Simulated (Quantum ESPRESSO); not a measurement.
# 2H-VSe2, 1 layer: parallel layout and speed, part 2 of 4

Aim: which layout of ranks, pools and threads brings 2H-VSe2, 1 layer to self-consistency fastest, and whether the result stays the same.

Quantum ESPRESSO 7.5; plane-wave DFT, PBE, GBRV ultrasoft pseudopotentials.

So far. Step 2 (SCF with pw.x: 4 ranks, 4 pools, 1 thread a rank): Inside the slab this potential holds the local part of the pseudopotentials, which can be repulsive at the nuclei; only its value in the vacuum has a meaning of its own.

### Step 3. Self-consistent run: 4 ranks, 2 pools, 1 thread a rank

c1.in

```
&control
  prefix = 'c1'
  outdir = './out'
  pseudo_dir = './pseudo'
  calculation = 'scf'
  tprnfor = .true.
/
&system
  ibrav = 0
  nat = 3
  ntyp = 2
  ecutwfc = 40
  ecutrho = 200
  occupations = 'smearing'
  smearing = 'fd'
  degauss = 0.004
  assume_isolated = 'esm'
  esm_bc = 'bc1'
  nspin = 2
  starting_magnetization(2) = 0.17
/
&electrons
  conv_thr = 1e-07
  mixing_beta = 0.4
  electron_maxstep = 120
  mixing_mode = 'local-TF'
/
ATOMIC_SPECIES
  Se  78.9710  se_pbe_v1.uspp.F.UPF
  V   50.9415  v_pbe_v1.4.uspp.F.UPF
CELL_PARAMETERS angstrom
  3.33000000000000 0.00000000000000 0.00000000000000
  -1.66500000000000 2.88386459460218 0.00000000000000
  0.00000000000000 0.00000000000000 20.49176688798093
ATOMIC_POSITIONS crystal
  Se  0.333333333333 0.666666666667 -0.085199263369
  V   0.000000000000 0.000000000000 0.000000000000
  Se  0.333333333333 0.666666666667 0.085199263369
K_POINTS automatic
  12 12 1 0 0 0
```

Started as:

```sh
OMP_NUM_THREADS=1 mpirun -n 4 pw.x -nk 2 -in c1.in > c1.out
```

What it wrote:

```text
[banner, memory and clock lines left out]
Program PWSCF v.7.5 starts
[...]
Message from routine setup:
[...]
number of electrons       =        25.00
     number of Kohn-Sham states=           17
     kinetic-energy cutoff     =      40.0000  Ry
     charge density cutoff     =     200.0000  Ry
[...]
number of k points=    19  Fermi-Dirac smearing, width (Ry)=  0.0040
[...]
Dense  grid:    63385 G-vectors     FFT dimensions: (  30,  30, 180)
[...]
negative rho (up, down):  1.156E-03 8.381E-04
     Starting wfcs are   18 randomized atomic wfcs
[...]
negative rho (up, down):  8.183E-04 1.094E-03
[...]
estimated scf accuracy    <       0.11154723 Ry
     total magnetization       =     1.00 Bohr mag/cell
     absolute magnetization    =     1.84 Bohr mag/cell
[...]
negative rho (up, down):  3.154E-04 1.788E-03
[...]
estimated scf accuracy    <       0.06853838 Ry
     total magnetization       =     1.00 Bohr mag/cell
     absolute magnetization    =     1.76 Bohr mag/cell
[...]
negative rho (up, down):  2.979E-04 1.832E-03
[...]
estimated scf accuracy    <       0.01731217 Ry
     total magnetization       =     0.99 Bohr mag/cell
     absolute magnetization    =     1.57 Bohr mag/cell
[...]
negative rho (up, down):  5.029E-04 1.564E-03
[...]
estimated scf accuracy    <       0.00562107 Ry
     total magnetization       =     0.99 Bohr mag/cell
     absolute magnetization    =     1.53 Bohr mag/cell
[...]
negative rho (up, down):  6.066E-04 1.466E-03
[...]
estimated scf accuracy    <       0.00320782 Ry
     total magnetization       =     0.99 Bohr mag/cell
     absolute magnetization    =     1.56 Bohr mag/cell
[...]
negative rho (up, down):  6.153E-04 1.458E-03
[...]
estimated scf accuracy    <       0.00165723 Ry
     total magnetization       =     0.99 Bohr mag/cell
     absolute magnetization    =     1.50 Bohr mag/cell
[...]
negative rho (up, down):  5.113E-04 1.566E-03
[...]
estimated scf accuracy    <       0.00111702 Ry
     total magnetization       =     0.99 Bohr mag/cell
     absolute magnetization    =     1.47 Bohr mag/cell
[...]
negative rho (up, down):  1.340E-03 2.425E-03
[...]
estimated scf accuracy    <       0.00059880 Ry
     total magnetization       =     0.99 Bohr mag/cell
     absolute magnetization    =     1.50 Bohr mag/cell
[...]
negative rho (up, down):  5.767E-04 1.586E-03
[...]
estimated scf accuracy    <       0.00035927 Ry
     total magnetization       =     0.99 Bohr mag/cell
     absolute magnetization    =     1.47 Bohr mag/cell
[...]
negative rho (up, down):  1.827E-03 2.817E-03
[...]
estimated scf accuracy    <       0.00014364 Ry
     total magnetization       =     0.99 Bohr mag/cell
     absolute magnetization    =     1.49 Bohr mag/cell
[...]
negative rho (up, down):  1.355E-03 2.348E-03
[...]
estimated scf accuracy    <       0.00015673 Ry
     total magnetization       =     0.99 Bohr mag/cell
     absolute magnetization    =     1.50 Bohr mag/cell
[...]
negative rho (up, down):  8.305E-04 1.827E-03
[...]
estimated scf accuracy    <       0.00007516 Ry
     total magnetization       =     0.99 Bohr mag/cell
     absolute magnetization    =     1.49 Bohr mag/cell
[...]
negative rho (up, down):  8.062E-04 1.809E-03
[...]
estimated scf accuracy    <       0.00000199 Ry
     total magnetization       =     0.99 Bohr mag/cell
     absolute magnetization    =     1.49 Bohr mag/cell
[...]
negative rho (up, down):  7.935E-04 1.800E-03
[...]
estimated scf accuracy    <       0.00000614 Ry
     total magnetization       =     0.99 Bohr mag/cell
     absolute magnetization    =     1.49 Bohr mag/cell
[...]
negative rho (up, down):  7.261E-04 1.744E-03
[...]
estimated scf accuracy    <       0.00000207 Ry
     total magnetization       =     0.99 Bohr mag/cell
     absolute magnetization    =     1.49 Bohr mag/cell
[...]
negative rho (up, down):  7.314E-04 1.748E-03
[...]
estimated scf accuracy    <       0.00000013 Ry
     total magnetization       =     0.99 Bohr mag/cell
     absolute magnetization    =     1.49 Bohr mag/cell
[...]
negative rho (up, down):  7.370E-04 1.755E-03
[...]
the Fermi energy is    -5.2898 ev
!    total energy              =    -232.41759923 Ry
     estimated scf accuracy    <       0.00000003 Ry
     smearing contrib. (-TS)   =      -0.00020716 Ry
     internal energy E=F+TS    =    -232.41739207 Ry
[...]
one-electron contribution =     579.82464853 Ry
     hartree contribution      =    -293.24533932 Ry
     xc contribution           =     -78.90720949 Ry
     ewald contribution        =    -440.08949179 Ry
     total magnetization       =     0.99 Bohr mag/cell
     absolute magnetization    =     1.49 Bohr mag/cell
     convergence has been achieved in  17 iterations
     negative rho (up, down):  7.370E-04 1.755E-03
[...]
Total force =     0.090802     Total SCF correction =     0.000275
[...]
```

Wall time 33 s (4 MPI ranks of Arm Neoverse V2, shared host); peak memory 0.54 GiB.

This step gave:

```
Fermi energy                                                   : -5.290 eV
site moments                                                   : -0.091, 1.023, -0.091 μB
vacuum line at the lower end of the cell, over the Fermi level : 5.290 eV
vacuum line at the upper end of the cell, over the Fermi level : 5.290 eV
```

The program's own clock; routines nest. Time by routine:

| routine | wall time (s) | calls |
| --- | --- | --- |
| PWSCF | 32.04 | 1 |
| electrons | 30.91 | 1 |
| c_bands | 21.66 | 18 |
| cegterg | 19.92 | 342 |
| h_psi | 14.86 | 1951 |
| fftw | 12.88 | 44222 |
| vloc_psi | 12.31 | 1951 |
| sum_band | 5.22 | 18 |
| newd | 1.76 | 18 |
| calbec | 1.66 | 2369 |
| mix_rho | 1.46 | 18 |
| h_psi:calbec | 1.25 | 1951 |
| add_vuspsi | 1.24 | 1951 |
| s_psi | 1.2 | 1951 |

Counted from each run's own zero (the Fermi level), the vacuum level differs from the first run's by +1 meV.

### Step 4. Self-consistent run: 4 ranks, 1 pool, 1 thread a rank

c2.in, as its differences from the input of step 3:

```diff
@@ -1,3 +1,3 @@
 &control
-  prefix = 'c1'
+  prefix = 'c2'
   outdir = './out'
```

Started as:

```sh
OMP_NUM_THREADS=1 mpirun -n 4 pw.x -nk 1 -in c2.in > c2.out
```

What it wrote:

```text
[banner, memory and clock lines left out]
Program PWSCF v.7.5 starts
[...]
Message from routine setup:
[...]
number of electrons       =        25.00
     number of Kohn-Sham states=           17
     kinetic-energy cutoff     =      40.0000  Ry
     charge density cutoff     =     200.0000  Ry
[...]
number of k points=    19  Fermi-Dirac smearing, width (Ry)=  0.0040
[...]
Dense  grid:    63385 G-vectors     FFT dimensions: (  30,  30, 180)
[...]
negative rho (up, down):  1.156E-03 8.381E-04
     Starting wfcs are   18 randomized atomic wfcs
[...]
negative rho (up, down):  8.186E-04 1.094E-03
[...]
estimated scf accuracy    <       0.11200785 Ry
     total magnetization       =     1.00 Bohr mag/cell
     absolute magnetization    =     1.84 Bohr mag/cell
[...]
negative rho (up, down):  3.140E-04 1.791E-03
[...]
estimated scf accuracy    <       0.06890173 Ry
     total magnetization       =     1.00 Bohr mag/cell
     absolute magnetization    =     1.76 Bohr mag/cell
[...]
negative rho (up, down):  2.986E-04 1.832E-03
[...]
estimated scf accuracy    <       0.01719450 Ry
     total magnetization       =     0.99 Bohr mag/cell
     absolute magnetization    =     1.57 Bohr mag/cell
[...]
negative rho (up, down):  5.031E-04 1.564E-03
[...]
estimated scf accuracy    <       0.00563321 Ry
     total magnetization       =     0.99 Bohr mag/cell
     absolute magnetization    =     1.54 Bohr mag/cell
[...]
negative rho (up, down):  6.046E-04 1.468E-03
[...]
estimated scf accuracy    <       0.00320647 Ry
     total magnetization       =     0.99 Bohr mag/cell
     absolute magnetization    =     1.57 Bohr mag/cell
[...]
negative rho (up, down):  6.143E-04 1.458E-03
[...]
estimated scf accuracy    <       0.00162022 Ry
     total magnetization       =     0.99 Bohr mag/cell
     absolute magnetization    =     1.50 Bohr mag/cell
[...]
negative rho (up, down):  5.122E-04 1.565E-03
[...]
estimated scf accuracy    <       0.00114184 Ry
     total magnetization       =     0.99 Bohr mag/cell
     absolute magnetization    =     1.47 Bohr mag/cell
[...]
negative rho (up, down):  1.341E-03 2.417E-03
[...]
estimated scf accuracy    <       0.00061390 Ry
     total magnetization       =     0.99 Bohr mag/cell
     absolute magnetization    =     1.50 Bohr mag/cell
[...]
negative rho (up, down):  5.571E-04 1.567E-03
[...]
estimated scf accuracy    <       0.00037906 Ry
     total magnetization       =     0.99 Bohr mag/cell
     absolute magnetization    =     1.47 Bohr mag/cell
[...]
negative rho (up, down):  1.713E-03 2.699E-03
[...]
estimated scf accuracy    <       0.00015201 Ry
     total magnetization       =     0.99 Bohr mag/cell
     absolute magnetization    =     1.49 Bohr mag/cell
[...]
negative rho (up, down):  1.341E-03 2.341E-03
[...]
estimated scf accuracy    <       0.00020116 Ry
     total magnetization       =     0.99 Bohr mag/cell
     absolute magnetization    =     1.50 Bohr mag/cell
[...]
negative rho (up, down):  8.300E-04 1.825E-03
[...]
estimated scf accuracy    <       0.00007490 Ry
     total magnetization       =     0.99 Bohr mag/cell
     absolute magnetization    =     1.49 Bohr mag/cell
[...]
negative rho (up, down):  8.454E-04 1.843E-03
[...]
estimated scf accuracy    <       0.00000866 Ry
     total magnetization       =     0.99 Bohr mag/cell
     absolute magnetization    =     1.49 Bohr mag/cell
[...]
negative rho (up, down):  7.599E-04 1.769E-03
[...]
estimated scf accuracy    <       0.00000434 Ry
     total magnetization       =     0.99 Bohr mag/cell
     absolute magnetization    =     1.49 Bohr mag/cell
[...]
negative rho (up, down):  7.280E-04 1.747E-03
[...]
estimated scf accuracy    <       0.00000119 Ry
     total magnetization       =     0.99 Bohr mag/cell
     absolute magnetization    =     1.49 Bohr mag/cell
[...]
negative rho (up, down):  7.325E-04 1.750E-03
[...]
estimated scf accuracy    <       0.00000066 Ry
     total magnetization       =     0.99 Bohr mag/cell
     absolute magnetization    =     1.49 Bohr mag/cell
[...]
negative rho (up, down):  7.372E-04 1.755E-03
[...]
the Fermi energy is    -5.2894 ev
!    total energy              =    -232.41759906 Ry
     estimated scf accuracy    <       0.00000007 Ry
     smearing contrib. (-TS)   =      -0.00020676 Ry
     internal energy E=F+TS    =    -232.41739230 Ry
[...]
one-electron contribution =     579.81679534 Ry
     hartree contribution      =    -293.23749018 Ry
     xc contribution           =     -78.90720566 Ry
     ewald contribution        =    -440.08949179 Ry
     total magnetization       =     0.99 Bohr mag/cell
     absolute magnetization    =     1.49 Bohr mag/cell
     convergence has been achieved in  17 iterations
     negative rho (up, down):  7.372E-04 1.755E-03
[...]
Total force =     0.091243     Total SCF correction =     0.000494
[...]
```

Run time: 30 s. Hardware: 4 MPI ranks; peak memory 0.49 GiB; 2 min of CPU time.

Numbers from this step:

```
Fermi energy                                                   : -5.289 eV
site moments                                                   : -0.0911, 1.023, -0.0911 μB
vacuum line at the lower end of the cell, over the Fermi level : 5.289 eV
vacuum line at the upper end of the cell, over the Fermi level : 5.289 eV
```

The program's own clock; routines nest. Time by routine:

| routine | wall time (s) | calls |
| --- | --- | --- |
| PWSCF | 29.56 | 1 |
| electrons | 28.45 | 1 |
| c_bands | 20.34 | 18 |
| cegterg | 19.35 | 684 |
| h_psi | 14.28 | 3721 |
| fftw | 12.63 | 82232 |
| vloc_psi | 11.91 | 3721 |
| sum_band | 5.27 | 18 |
| newd | 1.65 | 18 |
| calbec | 1.62 | 4557 |
| h_psi:calbec | 1.2 | 3721 |
| add_vuspsi | 1.1 | 3721 |
| s_psi | 1.07 | 3721 |
| cdiaghg | 0.89 | 3645 |

Counted from each run's own zero (the Fermi level), the vacuum level differs from the first run's by +1 meV.

### Step 5. SCF with pw.x: 2 ranks, 2 pools, 2 threads a rank

c3.in, as its differences from the input of step 4:

```diff
@@ -1,3 +1,3 @@
 &control
-  prefix = 'c2'
+  prefix = 'c3'
   outdir = './out'
```

Started as:

```sh
OMP_NUM_THREADS=2 mpirun -n 2 pw.x -nk 2 -in c3.in > c3.out
```

What it wrote:

```text
[banner, memory and clock lines left out]
Program PWSCF v.7.5 starts
[...]
Message from routine setup:
[...]
number of electrons       =        25.00
     number of Kohn-Sham states=           17
     kinetic-energy cutoff     =      40.0000  Ry
     charge density cutoff     =     200.0000  Ry
[...]
number of k points=    19  Fermi-Dirac smearing, width (Ry)=  0.0040
[...]
Dense  grid:    63385 G-vectors     FFT dimensions: (  30,  30, 180)
[...]
negative rho (up, down):  1.156E-03 8.381E-04
     Starting wfcs are   18 randomized atomic wfcs
[...]
negative rho (up, down):  8.191E-04 1.093E-03
[...]
estimated scf accuracy    <       0.11238728 Ry
     total magnetization       =     1.00 Bohr mag/cell
     absolute magnetization    =     1.84 Bohr mag/cell
[...]
negative rho (up, down):  3.130E-04 1.795E-03
[...]
estimated scf accuracy    <       0.06932802 Ry
     total magnetization       =     1.00 Bohr mag/cell
     absolute magnetization    =     1.76 Bohr mag/cell
[...]
negative rho (up, down):  3.010E-04 1.831E-03
[...]
estimated scf accuracy    <       0.01710081 Ry
     total magnetization       =     0.99 Bohr mag/cell
     absolute magnetization    =     1.57 Bohr mag/cell
[...]
negative rho (up, down):  5.037E-04 1.564E-03
[...]
estimated scf accuracy    <       0.00569724 Ry
     total magnetization       =     0.99 Bohr mag/cell
     absolute magnetization    =     1.54 Bohr mag/cell
[...]
negative rho (up, down):  6.083E-04 1.464E-03
[...]
estimated scf accuracy    <       0.00324374 Ry
     total magnetization       =     0.99 Bohr mag/cell
     absolute magnetization    =     1.57 Bohr mag/cell
[...]
negative rho (up, down):  6.124E-04 1.461E-03
[...]
estimated scf accuracy    <       0.00156362 Ry
     total magnetization       =     0.99 Bohr mag/cell
     absolute magnetization    =     1.49 Bohr mag/cell
[...]
negative rho (up, down):  5.086E-04 1.570E-03
[...]
estimated scf accuracy    <       0.00115115 Ry
     total magnetization       =     0.99 Bohr mag/cell
     absolute magnetization    =     1.48 Bohr mag/cell
[...]
negative rho (up, down):  1.242E-03 2.325E-03
[...]
estimated scf accuracy    <       0.00067202 Ry
     total magnetization       =     0.99 Bohr mag/cell
     absolute magnetization    =     1.50 Bohr mag/cell
[...]
negative rho (up, down):  5.448E-04 1.551E-03
[...]
estimated scf accuracy    <       0.00034366 Ry
     total magnetization       =     0.99 Bohr mag/cell
     absolute magnetization    =     1.47 Bohr mag/cell
[...]
negative rho (up, down):  1.609E-03 2.607E-03
[...]
estimated scf accuracy    <       0.00015914 Ry
     total magnetization       =     0.99 Bohr mag/cell
     absolute magnetization    =     1.49 Bohr mag/cell
[...]
negative rho (up, down):  1.492E-03 2.499E-03
[...]
estimated scf accuracy    <       0.00015617 Ry
     total magnetization       =     0.99 Bohr mag/cell
     absolute magnetization    =     1.49 Bohr mag/cell
[...]
negative rho (up, down):  8.621E-04 1.857E-03
[...]
estimated scf accuracy    <       0.00006351 Ry
     total magnetization       =     0.99 Bohr mag/cell
     absolute magnetization    =     1.49 Bohr mag/cell
[...]
negative rho (up, down):  8.508E-04 1.848E-03
[...]
estimated scf accuracy    <       0.00000506 Ry
     total magnetization       =     0.99 Bohr mag/cell
     absolute magnetization    =     1.49 Bohr mag/cell
[...]
negative rho (up, down):  7.977E-04 1.801E-03
[...]
estimated scf accuracy    <       0.00000659 Ry
     total magnetization       =     0.99 Bohr mag/cell
     absolute magnetization    =     1.49 Bohr mag/cell
[...]
negative rho (up, down):  7.391E-04 1.757E-03
[...]
estimated scf accuracy    <       0.00000348 Ry
     total magnetization       =     0.99 Bohr mag/cell
     absolute magnetization    =     1.49 Bohr mag/cell
[...]
negative rho (up, down):  7.375E-04 1.754E-03
[...]
estimated scf accuracy    <       0.00000092 Ry
     total magnetization       =     0.99 Bohr mag/cell
     absolute magnetization    =     1.49 Bohr mag/cell
[...]
negative rho (up, down):  7.354E-04 1.754E-03
[...]
estimated scf accuracy    <       0.00000059 Ry
     total magnetization       =     0.99 Bohr mag/cell
     absolute magnetization    =     1.49 Bohr mag/cell
[...]
negative rho (up, down):  7.370E-04 1.755E-03
[...]
the Fermi energy is    -5.2890 ev
!    total energy              =    -232.41759913 Ry
     estimated scf accuracy    <          5.4E-09 Ry
     smearing contrib. (-TS)   =      -0.00020729 Ry
     internal energy E=F+TS    =    -232.41739185 Ry
[...]
one-electron contribution =     579.81794367 Ry
     hartree contribution      =    -293.23844038 Ry
     xc contribution           =     -78.90740335 Ry
     ewald contribution        =    -440.08949179 Ry
     total magnetization       =     0.99 Bohr mag/cell
     absolute magnetization    =     1.49 Bohr mag/cell
     convergence has been achieved in  18 iterations
     negative rho (up, down):  7.370E-04 1.755E-03
[...]
Total force =     0.091152     Total SCF correction =     0.000126
[...]
```

It took 2.9 min on 2 MPI ranks; peak memory 0.4 GiB; 7.1 min of CPU time.

The program's own clock; routines nest. Time by routine:

| routine | wall time (s) | calls |
| --- | --- | --- |
| PWSCF | 173.4 | 1 |
| electrons | 169.6 | 1 |
| c_bands | 135.9 | 19 |
| fftw | 135.1 | 43057 |
| cegterg | 124.9 | 361 |
| h_psi | 121.8 | 1882 |
| vloc_psi | 119 | 1882 |
| sum_band | 27.05 | 19 |
| newd | 3.51 | 19 |
| init_run | 3.18 | 1 |
| wfcinit | 2.58 | 1 |
| mix_rho | 1.94 | 19 |
| calbec | 1.79 | 2319 |
| h_psi:calbec | 1.34 | 1882 |

Counted from each run's own zero (the Fermi level), the vacuum level differs from the first run's by +1 meV.

(Part 2 of 4 ends here.)

[Logs are printed without paths, hosts, clocks, repeated set-up lines and the standing remarks that a program may print on its own settings, such as how far it seeks lower states.]

[Hosts, paths, dates, database ids (printed as entryN), source tags and the programs' standing remarks are cut or masked in the printed files.]

[Maps of the electrostatic potential energy from the unnamed code leave out the sawtooth potential of an applied field or a dipole correction, so their vacuum need not be flat; planar profiles and work functions include it.]
